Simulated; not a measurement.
# Thickness series of a NbN/SiC/Mo junction, part 5 of 7

Aim: the conductance of NbN/SiC/Mo junctions as the barrier thickens. The lower electrode is NbN rock salt(001), the upper one Mo bcc(001); the barrier is SiC zinc blende(001) (Si and Si faces). In the first transport cell, after relaxation, the nearest pair of electrode and barrier is Nb–Si at 2.75 Å, at a slant, at the lower face and Mo–Si at 2.65 Å, at a slant, at the upper one. All share a net of side 3.111 Å, which strains the lower electrode by -0.5 %, the upper one by -1.2 % and the barrier by +0.4 %, against typed lattice constants near PBE's. The first steps treat the bulk electrodes alone.

PBE DFT, plane waves, PAW files (the session's first sound run).

So far, transmission at the Fermi level (a spin, zone mean): step 5 (transmission over a wide range of energy) 0.00249; step 6 (40 atoms, atomic planes in the barrier 5, gap between the …) 0.0501; step 7 (42 atoms, atomic planes in the barrier 7, gap between the …) 0.0104. Also channels of the lower lead: step 5 1.93.

## (8) Conductance on a fine mesh, 44 atoms

Level of this step: PBE DFT, plane waves, PAW files; ballistic transmission by layer matching between semi-infinite leads.

System of this step: NbN/SiC/Mo. The cell holds 44 atoms: 12 N, 12 Nb, 5 Si, 4 C and 11 Mo. Cell: a = 3.111 Å, b = 3.111 Å, c = 66.954 Å, α = 90.0°, β = 90.0°, γ = 90.0°. Regions: left electrode, 24 atoms (12 N and 12 Nb); barrier, 9 atoms (5 Si and 4 C); right electrode, 11 atoms (11 Mo). Vacuum lies along c.

Barrier layers are added or taken out in the middle, and the relaxed faces stay.

Input file input.yaml:

```yaml
crystal:
  lattice:
    - [3.111, 0.0, 0.0]
    - [0.0, 3.111, 0.0]
    - [0.0, 0.0, 66.9540478883]
  atoms:
    - { symbol: "N", position: [0.5, 0.5, 0.1045493173] }
    - { symbol: Nb, position: [0.0, 0.0, 0.1045493173] }
    - { symbol: "N", position: [0.0, 0.0, 0.1376557482] }
    - { symbol: Nb, position: [0.5, 0.5, 0.1376557482] }
    - { symbol: "N", position: [0.5, 0.5, 0.170762179] }
    - { symbol: Nb, position: [0.0, 0.0, 0.170762179] }
    - { symbol: "N", position: [0.0, 0.0, 0.2038686099] }
    - { symbol: Nb, position: [0.5, 0.5, 0.2038686099] }
    - { symbol: "N", position: [0.5, 0.5, 0.2369750408] }
    - { symbol: Nb, position: [0.0, 0.0, 0.2369750408] }
    - { symbol: "N", position: [0.0, 0.0, 0.2700814716] }
    - { symbol: Nb, position: [0.5, 0.5, 0.2700814716] }
    - { symbol: "N", position: [0.5, 0.5, 0.3031879025] }
    - { symbol: Nb, position: [0.0, 0.0, 0.3031879025] }
    - { symbol: "N", position: [0.0, 0.0, 0.3362943333] }
    - { symbol: Nb, position: [0.5, 0.5, 0.3362943333] }
    - { symbol: "N", position: [0.5, 0.5, 0.3694007642] }
    - { symbol: Nb, position: [0.0, 0.0, 0.3694007642] }
    - { symbol: "N", position: [0.0, 0.0, 0.402507195] }
    - { symbol: Nb, position: [0.5, 0.5, 0.402507195] }
    - { symbol: "N", position: [0.5, 0.5, 0.4356136259] }
    - { symbol: Nb, position: [0.0, 0.0, 0.4356136259] }
    - { symbol: "N", position: [0.0, 0.0, 0.4678511932] }
    - { symbol: Nb, position: [0.5, 0.5, 0.4705337065] }
    - { symbol: Si, position: [0.5, 0.0, 0.5043326737] }
    - { symbol: C, position: [0.0, 0.0, 0.5206654066] }
    - { symbol: Si, position: [0.0, 0.5, 0.5368742417] }
    - { symbol: C, position: [0.5, 0.5, 0.5532033519] }
    - { symbol: Si, position: [0.5, 0.0, 0.5694781655] }
    - { symbol: C, position: [0.0, 0.0, 0.5858038899] }
    - { symbol: Si, position: [0.0, 0.5, 0.6020122962] }
    - { symbol: C, position: [0.5, 0.5, 0.6183518689] }
    - { symbol: Si, position: [0.5, 0.0, 0.6359312514] }
    - { symbol: Mo, position: [0.0, 0.5, 0.6580654328] }
    - { symbol: Mo, position: [0.5, 0.0, 0.6806736782] }
    - { symbol: Mo, position: [0.0, 0.5, 0.7045377898] }
    - { symbol: Mo, position: [0.5, 0.0, 0.7284019014] }
    - { symbol: Mo, position: [0.0, 0.5, 0.752266013] }
    - { symbol: Mo, position: [0.5, 0.0, 0.7761301246] }
    - { symbol: Mo, position: [0.0, 0.5, 0.7999942362] }
    - { symbol: Mo, position: [0.5, 0.0, 0.8238583478] }
    - { symbol: Mo, position: [0.0, 0.5, 0.8477224594] }
    - { symbol: Mo, position: [0.5, 0.0, 0.871586571] }
    - { symbol: Mo, position: [0.0, 0.5, 0.8954506827] }
kpoints:
  mp_grid: { grid: [10, 10, 1] }
scf:
  occupations: { method: fermi_dirac, width: 0.1 }
  max_iter: 150
hamiltonian:
  xc: pbe
output:
  transmission:
    kmesh: [26, 26]
    e_range: [-0.26, 0.27]
    de: 0.0375
    leads: [[10, 12], [38, 39]]
```

Launch:

```
$ dft run input.yaml --threads 4 --pin off --max-ram 12288MiB --backend cpu --events-out ev --progress --plain --runs-dir out
```

Numbers of over 12 decimals in the logs are rounded to 6 here.

The program printed:

```text
[...]
Crystal: 44 atoms, lattice volume = 648.003 Å³
Basis set: ecut = 420 eV, 12775 PW (Γ)
Bands: 247, of which v1, the nominal top of the filled ones, is band 203 counted from 1 (202 counted from 0)
Symmetry: 4 space group operations
[...]
k-points: 36 of 100
[...]
channels       : 1.813609e0 a spin
[...]
slowest decay  : 0.0012 /Å at (0.3846, 0.4231)
[...]
filled         : 19.5 meV under the level at which it is neutral
    channels       : 1.547337e0 a spin
[...]
slowest decay  : 0.0282 /Å at (0.1923, 0.5000)
  junction   : crystal 0 to crystal 1, 18.49 to 51.86 Å
    transmission   : 2.971759e-3 a spin
[...]
resistance     : 4.0647e-1 Ω µm² beyond half of each lead's own
[key lines of the parts left out:]
SCF converged after 10 iterations
Free energy (F): -117954.624104 eV
Fermi energy:    14.585344 eV
```

Run time: 19 min. Hardware: 4 threads of Arm Neoverse V1, shared host; peak memory 5.9 GiB.

G = 2.5e12 S/m² (1/G = 0.407 Ω µm²), 0.28 times the step before of this kind. The largest error estimate is 25 %, from the leads' potential steps. In the worse lead the potential repeats within 24.7 meV, which the program lets pass, though it still puts 25 % of error on the junction's conductance through them.

## (9) Conductance, 46 atoms

System of this step: NbN/SiC/Mo. The cell holds 46 atoms: 12 N, 12 Nb, 6 Si, 5 C and 11 Mo. Cell: a = 3.111 Å, b = 3.111 Å, c = 69.137 Å, α = 90.0°, β = 90.0°, γ = 90.0°. Regions: left electrode, 24 atoms (12 N and 12 Nb); barrier, 11 atoms (6 Si and 5 C); right electrode, 11 atoms (11 Mo). Vacuum lies along c.

Barrier layers are added or taken out in the middle, and the relaxed faces stay.

Input file input.yaml:

```yaml
crystal:
  lattice:
    - [3.111, 0.0, 0.0]
    - [0.0, 3.111, 0.0]
    - [0.0, 0.0, 69.1367858681]
  atoms:
    - { symbol: "N", position: [0.5, 0.5, 0.1012485598] }
    - { symbol: Nb, position: [0.0, 0.0, 0.1012485598] }
    - { symbol: "N", position: [0.0, 0.0, 0.1333097777] }
    - { symbol: Nb, position: [0.5, 0.5, 0.1333097777] }
    - { symbol: "N", position: [0.5, 0.5, 0.1653709956] }
    - { symbol: Nb, position: [0.0, 0.0, 0.1653709956] }
    - { symbol: "N", position: [0.0, 0.0, 0.1974322135] }
    - { symbol: Nb, position: [0.5, 0.5, 0.1974322135] }
    - { symbol: "N", position: [0.5, 0.5, 0.2294934314] }
    - { symbol: Nb, position: [0.0, 0.0, 0.2294934314] }
    - { symbol: "N", position: [0.0, 0.0, 0.2615546493] }
    - { symbol: Nb, position: [0.5, 0.5, 0.2615546493] }
    - { symbol: "N", position: [0.5, 0.5, 0.2936158672] }
    - { symbol: Nb, position: [0.0, 0.0, 0.2936158672] }
    - { symbol: "N", position: [0.0, 0.0, 0.3256770851] }
    - { symbol: Nb, position: [0.5, 0.5, 0.3256770851] }
    - { symbol: "N", position: [0.5, 0.5, 0.357738303] }
    - { symbol: Nb, position: [0.0, 0.0, 0.357738303] }
    - { symbol: "N", position: [0.0, 0.0, 0.3897995209] }
    - { symbol: Nb, position: [0.5, 0.5, 0.3897995209] }
    - { symbol: "N", position: [0.5, 0.5, 0.4218607388] }
    - { symbol: Nb, position: [0.0, 0.0, 0.4218607388] }
    - { symbol: "N", position: [0.0, 0.0, 0.4530805244] }
    - { symbol: Nb, position: [0.5, 0.5, 0.4556783472] }
    - { symbol: Si, position: [0.5, 0.0, 0.4884102372] }
    - { symbol: C, position: [0.0, 0.0, 0.5042273246] }
    - { symbol: Si, position: [0.0, 0.5, 0.5199244257] }
    - { symbol: C, position: [0.5, 0.5, 0.5357380048] }
    - { symbol: Si, position: [0.5, 0.0, 0.5514990014] }
    - { symbol: C, position: [0.0, 0.0, 0.5673093015] }
    - { symbol: Si, position: [0.0, 0.5, 0.5830702981] }
    - { symbol: C, position: [0.5, 0.5, 0.5988805982] }
    - { symbol: Si, position: [0.5, 0.0, 0.6145772841] }
    - { symbol: C, position: [0.0, 0.0, 0.6304009953] }
    - { symbol: Si, position: [0.0, 0.5, 0.6474253739] }
    - { symbol: Mo, position: [0.5, 0.0, 0.6688607505] }
    - { symbol: Mo, position: [0.0, 0.5, 0.6907552242] }
    - { symbol: Mo, position: [0.5, 0.0, 0.7138659149] }
    - { symbol: Mo, position: [0.0, 0.5, 0.7369766055] }
    - { symbol: Mo, position: [0.5, 0.0, 0.7600872962] }
    - { symbol: Mo, position: [0.0, 0.5, 0.7831979869] }
    - { symbol: Mo, position: [0.5, 0.0, 0.8063086775] }
    - { symbol: Mo, position: [0.0, 0.5, 0.8294193682] }
    - { symbol: Mo, position: [0.5, 0.0, 0.8525300588] }
    - { symbol: Mo, position: [0.0, 0.5, 0.8756407495] }
    - { symbol: Mo, position: [0.5, 0.0, 0.8987514402] }
kpoints:
  mp_grid: { grid: [10, 10, 1] }
scf:
  occupations: { method: fermi_dirac, width: 0.1 }
  max_iter: 150
hamiltonian:
  xc: pbe
output:
  transmission:
    kmesh: [26, 26]
    e_range: [-0.26, 0.27]
    de: 0.0375
    leads: [[10, 12], [40, 41]]
```

The program printed:

```text
Engine: dft, aarch64-unknown-linux-gnu
Pseudopotentials: kind: paw
Pseudopotential: N, paw, valence charge 5, recommended cutoff 420 eV (normal), N.paw
Pseudopotential: Nb, paw, valence charge 13, recommended cutoff 420 eV (normal), Nb.paw
Pseudopotential: Si, paw, valence charge 4, recommended cutoff 420 eV (normal), Si.paw
Pseudopotential: C, paw, valence charge 4, recommended cutoff 420 eV (normal), C.paw
Pseudopotential: Mo, paw, valence charge 14, recommended cutoff 420 eV (normal), Mo.paw
Functional definition: PBE
  parameter kappa = 0.804
  parameter beta = 0.066725
  exchange = pbe_x(kappa = kappa, mu = beta*pi^2/3)
  correlation = pbe_c(beta = beta)
Crystal: 46 atoms, lattice volume = 669.128 Å³
Basis set: ecut = 420 eV, 13183 PW (Γ)
Bands: 253, of which v1, the nominal top of the filled ones, is band 207 counted from 1 (206 counted from 0)
Symmetry: 4 space group operations
Space group: Pmm2 (ITA 25), of the structure as read, at distance tolerance 8.7e-5 Å
k-points: 36 of 100
Non-local potential: N, projectors of the file, l = 0: 2, l = 1: 2, l = 2: 1
Non-local potential: Nb, projectors of the file, l = 0: 3, l = 1: 2, l = 2: 2, l = 3: 1
Non-local potential: Si, projectors of the file, l = 0: 2, l = 1: 2, l = 2: 2
Non-local potential: C, projectors of the file, l = 0: 2, l = 1: 2, l = 2: 1
Non-local potential: Mo, projectors of the file, l = 0: 3, l = 1: 2, l = 2: 2, l = 3: 1
PAW form: soft (Blöchl's): semilocal exchange-correlation on the pseudo side does not see the compensation charge
PAW one-centre angular grid: N, 110 points (default); XC on 64 Gauss nodes
PAW one-centre angular grid: Nb, 590 points (default); XC on 64 Gauss nodes
PAW one-centre angular grid: Si, 110 points (default); XC on 64 Gauss nodes
PAW one-centre angular grid: C, 110 points (default); XC on 64 Gauss nodes
PAW one-centre angular grid: Mo, 590 points (default); XC on 64 Gauss nodes
Initial density: superposition of atomic densities (neutral atoms: chi_scale 0, normalization atom), corrected by the library's trained network
Initial wavefunctions: pseudopotential atomic-orbital guess
Functional: x = pbe(κ = 0.804, μ = 0.219515), c = pbe(β = 0.066725)
SCF iter   1: F=—  HF=-118842.060427 eV  |F-HF|=—  |Δ(HF+E_count)|=         —  Δρ=9.89e-3  dr2=4.25e1  ethr=1.77e-3  ⟨swp⟩=8.4  Hψ=41055  notcnv=0
preconditioner: auto → LDOS  [metal: Δε(μ)=0.001 eV  Ē_g=7.391 eV  σ=0.100 eV  W_gap=0.00  n_scr=186 (ndim 8)  ℏωp=21.8 eV  f_vac=0.157  D(μ)=20.65/eV (n_scr^D=160)  β→1.0]
SCF iter   2: F=—  HF=-118841.794263 eV  |F-HF|=—  |Δ(HF+E_count)|=   2.66e-1  Δρ=3.16e-3  dr2=8.29e-1  ethr=1.77e-3  ⟨swp⟩=2.5  Hψ=11152  notcnv=0
SCF iter   3: F=—  HF=-118841.790604 eV  |F-HF|=—  |Δ(HF+E_count)|=   3.66e-3  Δρ=1.43e-3  dr2=6.76e-2  ethr=2.00e-4  ⟨swp⟩=2.3  Hψ=13688  notcnv=0
SCF iter   4: F=—  HF=-118841.784426 eV  |F-HF|=—  |Δ(HF+E_count)|=   6.18e-3  Δρ=5.56e-4  dr2=1.08e-2  ethr=1.63e-5  ⟨swp⟩=2.9  Hψ=14429  notcnv=0
SCF iter   5: F=—  HF=-118841.782831 eV  |F-HF|=—  |Δ(HF+E_count)|=   1.59e-3  Δρ=1.50e-4  dr2=7.62e-4  ethr=2.61e-6  ⟨swp⟩=2.9  Hψ=14330  notcnv=0
SCF iter   6: F=—  HF=-118841.782835 eV  |F-HF|=—  |Δ(HF+E_count)|=   4.60e-6  Δρ=7.07e-5  dr2=2.86e-4  ethr=1.84e-7  ⟨swp⟩=2.2  Hψ=13136  notcnv=0
SCF iter   7: F=—  HF=-118841.782832 eV  |F-HF|=—  |Δ(HF+E_count)|=   3.14e-6  Δρ=3.75e-5  dr2=8.18e-5  ethr=6.91e-8  ⟨swp⟩=2.0  Hψ=11115  notcnv=0
SCF iter   8: F=—  HF=-118841.783389 eV  |F-HF|=—  |Δ(HF+E_count)|=   5.56e-4  Δρ=1.13e-5  dr2=6.65e-6  ethr=1.98e-8  ⟨swp⟩=2.0  Hψ=11394  notcnv=0
SCF iter   9: F=—  HF=-118841.783389 eV  |F-HF|=—  |Δ(HF+E_count)|=   5.48e-7  Δρ=5.30e-6  dr2=7.37e-7  ethr=1.61e-9  ⟨swp⟩=2.7  Hψ=13509  notcnv=0
SCF iter  10: F=—  HF=-118841.783389 eV  |F-HF|=—  |Δ(HF+E_count)|=   1.19e-9  Δρ=2.49e-6  dr2=2.11e-7  ethr=2.42e-11  ⟨swp⟩=8.5  Hψ=30025  notcnv=0
SCF iter  11: F=-118841.783389 eV  HF=-118841.783389 eV  |F-HF|=1.58e-8  |Δ(HF+E_count)|=   1.74e-8  Δρ=1.06e-6  dr2=4.11e-8  ethr=2.42e-11  ⟨swp⟩=3.0  Hψ=18562  notcnv=0
SCF 1 converged in 11 iterations: F = -118841.783389 eV  dr2 = 4.11e-8
[...]
transmission: 1255 of 12544 steps passed
transmission: 2509 of 12544 steps passed
[...]
transmission: 7527 of 12544 steps passed
WARN: the run was ended behind the SCF: a stop after 8336 completed steps of the transmission. The result of record stands; what else was asked for is given out only as far as it was finished by then, or is formed of that. The run will not end as completed
SCF converged after 11 iterations
Free energy (F): -118841.783389 eV
Harris-Foulkes:  -118841.783389 eV  (|F-HF|=1.58e-8)
Internal energy: -118841.076485 eV  (E = F + TS)
E sigma→0 (E₀):  -118841.429937 eV
Entropy (-TS):   -0.706904 eV (-15.367 meV/atom)
Fermi energy:    14.451081 eV
--- Per-component energies (eV) ---
  E_band       = -2700.735770
  E_kinetic    = 11890.411111
  E_local      = -414682.174541  (includes V_loc(G=0)·N_el)
  E_nonlocal   = 3821.372732
  E_hartree    = 203005.083062
  E_xc         = -5439.781254
  E_vxc        = -6601.188569  (∫ρ·V_xc dr)
  E_paw        = -77186.652218  (= ΣΔE_a)
  E_vpaw       = -3139.308850  (= ΣTr[D̂ρ^β])
  E_aug_tail   = 0.001634  (compensation charges beyond the density's cutoff)
  E_ewald      = 159750.662989
  E_smearing   = -0.706904  (= −TS)
  E_closure    = 0.000000  (closes the sum)
  Σ components = -118841.783389   (vs F -118841.783389, Δ=0.00e0)
--- Band table (eV; the first three rows and the last of 36) ---
  k-point 0: bands = [... 203 lower, 13.3723, 13.5254, 13.5507, 13.6848, 13.7070, 13.7788, 13.7836, 13.8610, ... 42 higher]
  k-point 1: bands = [... 203 lower, 13.3022, 13.3835, 13.6601, 13.6794, 13.7188, 13.7487, 13.7788, 14.0975, ... 42 higher]
  k-point 2: bands = [... 203 lower, 13.4896, 13.5754, 13.6365, 13.6727, 13.7480, 13.7829, 13.8721, 14.0763, ... 42 higher]
  k-point 35: bands = [... 203 lower, 14.3769, 14.6351, 14.9779, 14.9987, 15.0993, 15.3417, 15.4077, 15.6097, ... 42 higher]
Error: SIGTERM received: cancelled by the caller after 8336 completed steps of the transmission, in an analysis behind the self-consistent cycle: that cycle's result was reported, and what else the deck asks for behind it is given out only as far as it was finished by then, or is formed of that: a resume of the run directory makes the rest
```

Wall time 17 min (4 threads); peak memory 6.1 GiB.

The run was cut off at the time limit after its SCF cycle had converged; no result of it is taken.

The program's message: “Error: SIGTERM received: cancelled by the caller after 8336 completed steps of the transmission, in an analysis behind the self-consistent cycle: that cycle's result was reported, and what else the de …”

[end of part 5 of 7]

[Logs are printed without paths, hosts, clocks, repeated set-up lines and the standing remarks that a program may print on its own settings, such as how far it seeks lower states.]

[Hosts, paths, dates, database ids (printed as entryN), source tags and the programs' standing remarks are cut or masked in the printed files.]
